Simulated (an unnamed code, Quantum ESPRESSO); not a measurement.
**ReSe (F-43m): faulty phonon inputs**

What do faulty inputs do to a phonon run on ReSe (F-43m)?

Calculated with Quantum ESPRESSO 7.5; DFT PBEsol, scalar-relativistic, plane waves, PseudoDojo norm-conserving pseudopotentials.

The structure was built from a prototype and need not be the compound's stable phase.

## 1. The structure

It takes space group F-43m (No. 216, cubic). The conventional cell has a = 5.482 Å, b = 5.482 Å, c = 5.482 Å, α = 90.00°, β = 90.00°, γ = 90.00°. Nearest to Re lie 4 Se at 2.37 Å. Nearest to Se lie 4 Re at 2.37 Å. Farther neighbours and most contacts between anions are not listed.

## 2. Self-consistent run for the response

Perturbation theory inherits every error of the wavefunctions, so the threshold is set near the limit of the arithmetic. Occupations are smeared.

The input, scf.in:

```
&CONTROL
  calculation = 'scf'
  prefix      = 'x'
  outdir      = './tmp'
  pseudo_dir  = './pseudo'
  tprnfor     = .true.
  tstress     = .true.
/
&SYSTEM
  ibrav       = 2
  celldm(1)   = 10.35946881
  nat         = 2
  ntyp        = 2
  ecutwfc     = 86.0
  occupations = 'smearing'
  smearing    = 'mv'
  degauss     = 0.02
/
&ELECTRONS
  conv_thr         = 1.0d-12
  mixing_beta      = 0.7
  electron_maxstep = 100
/
ATOMIC_SPECIES
 Re    186.2070  Re.upf
 Se     78.9710  Se.upf
ATOMIC_POSITIONS crystal
 Re     0.000000000   0.000000000   0.000000000
 Se     0.250000000   0.250000000   0.250000000
K_POINTS automatic
 12 12 12 0 0 0
```

Command:

```bash
OMP_NUM_THREADS=1 mpirun -n 4 pw.x -nk 4 -in scf.in > scf.out
```

The program printed:

```text
[banners, grids, parts of the stress and lines that vanish by symmetry left out]
Program PWSCF v.7.5
     bravais-lattice index     =            2
     lattice parameter (alat)  =      10.3595  a.u.
[...]
kinetic-energy cutoff     =      86.0000  Ry
     charge density cutoff     =     344.0000  Ry
     scf convergence threshold =      1.0E-12
[...]
Exchange-correlation= PBESOL
                           (   1   4  10   8   0   0   0)
[...]
24 Sym. Ops. (no inversion) found
[...]
number of k points=    72  Marzari-Vanderbilt smearing, width (Ry)=  0.0200
[...]
End of self-consistent calculation
[...]
the Fermi energy is    13.9829 ev
!    total energy              =    -415.65552925 Ry
[...]
convergence has been achieved in  11 iterations
[...]
atom    1 type  1   force =     0.00000000    0.00000000    0.00000000
     atom    2 type  2   force =     0.00000000    0.00000000    0.00000000
     Total force =     0.000000     Total SCF correction =     0.000000
[...]
total   stress  (Ry/bohr**3)                   (kbar)     P=        0.46
[...]
XML data file, charge density, pseudopotentials, collected wavefunctions

   JOB DONE.
```

The job ended after 32 s (4 MPI ranks of Arm Neoverse V1, shared host).

Numbers from this step:

| Property | Result |
| --- | --- |
| volume per atom | 20.59 Å³ |
| pressure | 0.04600 GPa |
| gap on the k-mesh | 0 eV |

The cell stands at 0.046 GPa, close enough for phonons.

## 3. Zone-centre response

At q = 0 one unit cell holds all displacements; symmetry groups them into irreducible representations that are solved one by one. With smeared occupations no response to a homogeneous field can be asked.

The input, ph.in:

```
phonons
&INPUTPH
  prefix       = 'x'
  outdir       = './tmp'
  fildyn       = 'g.dyn'
  tr2_ph       = 1.0d-18
  alpha_mix(1) = 0.4
  nmix_ph      = 8
/
0.000000000 0.000000000 0.000000000
```

Command:

```bash
OMP_NUM_THREADS=1 mpirun -n 4 ph.x -nk 4 -in ph.in > ph.out
```

The program printed:

```text
[banners, grids, parts of the stress and lines that vanish by symmetry left out]
[banner, memory and clock lines left out]
Program PHONON v.7.5

     ./tmp/x.save/

     IMPORTANT: XC functional enforced from input :
     Exchange-correlation= PBESOL
                           (   1   4  10   8   0   0   0)
     Any further DFT definition will be discarded
     Please, verify this is what you really want

     G-vector sticks info

     Reading collected, re-writing distributed wavefunctions in ./tmp/

     Number and degeneracy of irreps per q-point
       N         xq(1)         xq(2)         xq(3)   N irreps
       1   0.000000000   0.000000000   0.000000000       2
        3   3

     Calculation of q =    0.0000000   0.0000000   0.0000000

     phonons

     bravais-lattice index     =            2
     lattice parameter (alat)  =      10.3595  a.u.
     unit-cell volume          =     277.9409 (a.u.)^3
     number of atoms/cell      =            2
     number of atomic types    =            2
     kinetic-energy cut-off    =      86.0000  Ry
     charge density cut-off    =     344.0000  Ry
     convergence threshold     =      1.0E-18
     beta                      =       0.4000
     number of iterations used =            8
     Exchange-correlation= PBESOL
                           (   1   4  10   8   0   0   0)

     celldm(1)=   10.35947  celldm(2)=    0.00000  celldm(3)=    0.00000
     celldm(4)=    0.00000  celldm(5)=    0.00000  celldm(6)=    0.00000

     crystal axes: (cart. coord. in units of alat)
               a(1) = ( -0.5000  0.0000  0.5000 )
               a(2) = (  0.0000  0.5000  0.5000 )
               a(3) = ( -0.5000  0.5000  0.0000 )

     reciprocal axes: (cart. coord. in units 2 pi/alat)
               b(1) = ( -1.0000 -1.0000  1.0000 )
               b(2) = (  1.0000  1.0000  1.0000 )
               b(3) = ( -1.0000  1.0000 -1.0000 )

     Atoms inside the unit cell:

     Cartesian axes

     site n.  atom      mass           positions (alat units)
        1  Re    186.2070   tau(    1) = (    0.00000    0.00000    0.00000  )
        2  Se     78.9710   tau(    2) = (   -0.25000    0.25000    0.25000  )

     Computing dynamical matrix for
                    q = (   0.0000000   0.0000000   0.0000000 )

     25 Sym.Ops. (with q -> -q+G )

     G cutoff =  935.1336  (  29939 G-vectors)     FFT grid: ( 45, 45, 45)

     number of k points=    72  Marzari-Vanderbilt smearing, width (Ry)=  0.0200
                       cart. coord. in units 2pi/alat
        k(    1) = (   0.0000000   0.0000000   0.0000000), wk =   0.0011574
        k(    2) = (  -0.0833333   0.0833333  -0.0833333), wk =   0.0092593
        k(    3) = (  -0.1666667   0.1666667  -0.1666667), wk =   0.0092593
        [... further k-points left out ...]

     PseudoPot. # 1 for Re read from file:
     ./pseudo/Re.upf
     Pseudo is Norm-conserving + core correction, Zval = 15.0
     Using radial grid of 1362 points,  8 beta functions with:
                l(1) =   0
                l(2) =   0
                l(3) =   1
                l(4) =   1
                l(5) =   2
                l(6) =   2
                l(7) =   3
                l(8) =   3

     PseudoPot. # 2 for Se read from file:
     ./pseudo/Se.upf
     Pseudo is Norm-conserving + core correction, Zval = 16.0
     Using radial grid of 1198 points,  6 beta functions with:
                l(1) =   0
                l(2) =   0
                l(3) =   1
                l(4) =   1
                l(5) =   2
                l(6) =   2

     Mode symmetry, T_d (-43m)  point group:

     Atomic displacements:
     There are    2 irreducible representations

     Representation     1      3 modes -  To be done

     Representation     2      3 modes -  To be done

     Alpha used in Ewald sum =   2.8000

     Representation #   1 modes #   1   2   3

     Self-consistent Calculation
      thresh= 1.000E-02 alpha_mix =  0.400 |ddv_scf|^2 =  5.059E-06
      thresh= 2.249E-04 alpha_mix =  0.400 |ddv_scf|^2 =  1.257E-07
      thresh= 3.545E-05 alpha_mix =  0.400 |ddv_scf|^2 =  4.561E-09
      thresh= 6.753E-06 alpha_mix =  0.400 |ddv_scf|^2 =  4.757E-10
      thresh= 2.181E-06 alpha_mix =  0.400 |ddv_scf|^2 =  1.036E-11
      thresh= 3.219E-07 alpha_mix =  0.400 |ddv_scf|^2 =  5.112E-13
      thresh= 7.150E-08 alpha_mix =  0.400 |ddv_scf|^2 =  5.052E-14
      thresh= 2.248E-08 alpha_mix =  0.400 |ddv_scf|^2 =  1.948E-15
      thresh= 4.414E-09 alpha_mix =  0.400 |ddv_scf|^2 =  1.837E-17
      thresh= 4.286E-10 alpha_mix =  0.400 |ddv_scf|^2 =  1.738E-18
      thresh= 1.318E-10 alpha_mix =  0.400 |ddv_scf|^2 =  1.009E-19

     End of self-consistent calculation

     Convergence has been achieved

     Representation #   2 modes #   4   5   6

     Self-consistent Calculation
      thresh= 1.000E-02 alpha_mix =  0.400 |ddv_scf|^2 =  2.331E-06
      thresh= 1.527E-04 alpha_mix =  0.400 |ddv_scf|^2 =  6.423E-08
      thresh= 2.534E-05 alpha_mix =  0.400 |ddv_scf|^2 =  1.129E-09
      thresh= 3.360E-06 alpha_mix =  0.400 |ddv_scf|^2 =  1.144E-10
      thresh= 1.069E-06 alpha_mix =  0.400 |ddv_scf|^2 =  2.091E-12
      thresh= 1.446E-07 alpha_mix =  0.400 |ddv_scf|^2 =  7.855E-14
      thresh= 2.803E-08 alpha_mix =  0.400 |ddv_scf|^2 =  6.659E-15
      thresh= 8.160E-09 alpha_mix =  0.400 |ddv_scf|^2 =  1.450E-16
      thresh= 1.204E-09 alpha_mix =  0.400 |ddv_scf|^2 =  4.767E-18
      thresh= 2.183E-10 alpha_mix =  0.400 |ddv_scf|^2 =  2.772E-19

     End of self-consistent calculation

     Convergence has been achieved

     Number of q in the star =    1
     List of q in the star:
          1   0.000000000   0.000000000   0.000000000

     Diagonalizing the dynamical matrix

     q = (    0.000000000   0.000000000   0.000000000 )

 **************************************************************************
     freq (    1) =      -0.091366 [THz] =      -3.047656 [cm-1]
     freq (    2) =      -0.091366 [THz] =      -3.047656 [cm-1]
     freq (    3) =      -0.091366 [THz] =      -3.047656 [cm-1]
     freq (    4) =       8.533738 [THz] =     284.654874 [cm-1]
     freq (    5) =       8.533738 [THz] =     284.654874 [cm-1]
     freq (    6) =       8.533738 [THz] =     284.654874 [cm-1]
 **************************************************************************

     Mode symmetry, T_d (-43m)  point group:

     freq (   1-   3) =         -3.0  [cm-1]   --> T_2  G_15 P_4   I+R
     freq (   4-   6) =        284.7  [cm-1]   --> T_2  G_15 P_4   I+R
```

Run time: 11 min. Hardware: 4 MPI ranks; 44 min of CPU time.

Numbers from this step:

* largest acoustic frequency at the zone centre before the sum rule: -3.05 cm⁻¹
* highest optical zone-centre mode (no LO-TO term): 284.6 cm⁻¹
* lowest optical zone-centre mode: 284.6 cm⁻¹

The acoustic modes at Γ come out as far as 3.0 cm⁻¹ from zero, where they should vanish, a small numerical error.

## 4. Ground state: Gamma-only wave functions

Changes to scf.in since step 2:

```diff
@@ -19,5 +19,5 @@
 &ELECTRONS
-  conv_thr         = 1.0d-12
+  conv_thr         = 1.0d-10
   mixing_beta      = 0.7
-  electron_maxstep = 100
+  electron_maxstep = 60
 /
@@ -29,3 +29,2 @@
  Se     0.250000000   0.250000000   0.250000000
-K_POINTS automatic
- 12 12 12 0 0 0
+K_POINTS gamma
```

Command:

```bash
OMP_NUM_THREADS=1 mpirun -n 4 pw.x -nk 1 -in scf.in > scf.out
```

The program printed:

```text
[banners, grids, parts of the stress and lines that vanish by symmetry left out]
[banner, memory and clock lines left out]
Program PWSCF v.7.5

[...]
kinetic-energy cutoff     =      86.0000  Ry
     charge density cutoff     =     344.0000  Ry
     scf convergence threshold =      1.0E-10
[...]
Exchange-correlation= PBESOL
                           (   1   4  10   8   0   0   0)
[...]
24 Sym. Ops. (no inversion) found
[...]
number of k points=     1  Marzari-Vanderbilt smearing, width (Ry)=  0.0200
[...]
End of self-consistent calculation
[...]
the Fermi energy is    15.1281 ev
!    total energy              =    -415.64405959 Ry
[...]
convergence has been achieved in  10 iterations
[...]
atom    1 type  1   force =    -0.00000000    0.00000000   -0.00000000
     atom    2 type  2   force =     0.00000000   -0.00000000    0.00000000
     Total force =     0.000000     Total SCF correction =     0.000009
[...]
total   stress  (Ry/bohr**3)                   (kbar)     P=      -99.55
[...]
XML data file, charge density, pseudopotentials, collected wavefunctions
```

It took 1.1 s on 4 MPI ranks; 4 s of CPU time.

The program raised no error, yet the settings are not those of a careful run.

The fault: Gamma-only wave functions; the pressure is -9.955 GPa against 0.04600 GPa in the sound run.

ph.x needs complex wavefunctions on a k mesh.

## 5. Zone-centre response: Gamma-only wave functions

The response is run on the faulty ground state of the step before.

It starts from a fresh copy of the ground state of step 4.

The input, ph.in:

```
phonons
&INPUTPH
  prefix       = 'x'
  outdir       = './tmp'
  fildyn       = 'b.dyn'
  tr2_ph       = 1.0d-18
  alpha_mix(1) = 0.4
  nmix_ph      = 8
  niter_ph     = 50
/
0.000000000 0.000000000 0.000000000
```

Command:

```bash
OMP_NUM_THREADS=1 mpirun -n 4 ph.x -nk 1 -in ph.in > ph.out
```

The program printed:

```text
[banner, memory and clock lines left out]
Program PHONON v.7.5

     ./tmp/x.save/

     IMPORTANT: XC functional enforced from input :
     Exchange-correlation= PBESOL
                           (   1   4  10   8   0   0   0)
     Any further DFT definition will be discarded
     Please, verify this is what you really want

     Reading collected, re-writing distributed wavefunctions in ./tmp/

 %%%%%%%%%%%%%%%%%%%%%%%%%%%%%%%%%%%%%%%%%%%%%%%%%%%%%%%%%%%%%%%%%%%%%%%%%%%%%%
     Error in routine phq_readin (1):
     cannot start from pw.x data file using Gamma-point tricks
 %%%%%%%%%%%%%%%%%%%%%%%%%%%%%%%%%%%%%%%%%%%%%%%%%%%%%%%%%%%%%%%%%%%%%%%%%%%%%%

     stopping ...
[abort message of the MPI launcher left out]
[abort message of the MPI launcher left out]
```

Run time: 0.63 s. Hardware: 4 MPI ranks.

The program refused the input: “Error in routine phq_readin (1): cannot start from pw.x data file using Gamma-point tricks”.

The fault: Gamma-only wave functions.

ph.x needs complex wavefunctions on a k mesh.

## 6. Self-consistent run for the response: a potential file that isn't there

A fault is put into the input on purpose.

Changes to scf.in since step 4:

```diff
@@ -24,3 +24,3 @@
 ATOMIC_SPECIES
- Re    186.2070  Re.upf
+ Re    186.2070  Re.UPF
  Se     78.9710  Se.upf
@@ -29,2 +29,3 @@
  Se     0.250000000   0.250000000   0.250000000
-K_POINTS gamma
+K_POINTS automatic
+ 12 12 12 0 0 0
```

Command:

```bash
OMP_NUM_THREADS=1 mpirun -n 4 pw.x -nk 4 -in scf.in > scf.out
```

The program printed:

```text
[banner, memory and clock lines left out]
Program PWSCF v.7.5

 %%%%%%%%%%%%%%%%%%%%%%%%%%%%%%%%%%%%%%%%%%%%%%%%%%%%%%%%%%%%%%%%%%%%%%%%%%%%%%
     Error in routine readpp (1):
     file ./pseudo/Re.UPF not found
 %%%%%%%%%%%%%%%%%%%%%%%%%%%%%%%%%%%%%%%%%%%%%%%%%%%%%%%%%%%%%%%%%%%%%%%%%%%%%%

     stopping ...
[abort message of the MPI launcher left out]
[abort message of the MPI launcher left out]
```

Wall time 0.5 s (4 MPI ranks).

The program refused the input: “Error in routine readpp (1): file ./pseudo/Re.UPF not found”.

The fault: a potential file that isn't there.

File names are case-sensitive and are looked up in pseudo_dir.

## 7. Results

```json
{
  "Gamma-only wave functions (pw.x)": "ran to the end; the pressure is -9.955 GPa against 0.04600 GPa in the sound run",
  "Gamma-only wave functions (ph.x)": "refused: Error in routine phq_readin (1): cannot start from pw.x data file using Gamma-point tricks",
  "A potential file that isn't there (pw.x)": "refused: Error in routine readpp (1): file ./pseudo/Re.UPF not found"
}
```

**Reading.** An error message ends the chain for Gamma-only wave functions and a potential file that isn't there.

[Host names and launcher messages were left out of these logs when they were recorded.]

[Logs are printed without paths, hosts, clocks, repeated set-up lines and the standing remarks that a program may print on its own settings, such as how far it seeks lower states.]

[Hosts, paths, dates, database ids (printed as entryN), source tags and the programs' standing remarks are cut or masked in the printed files.]
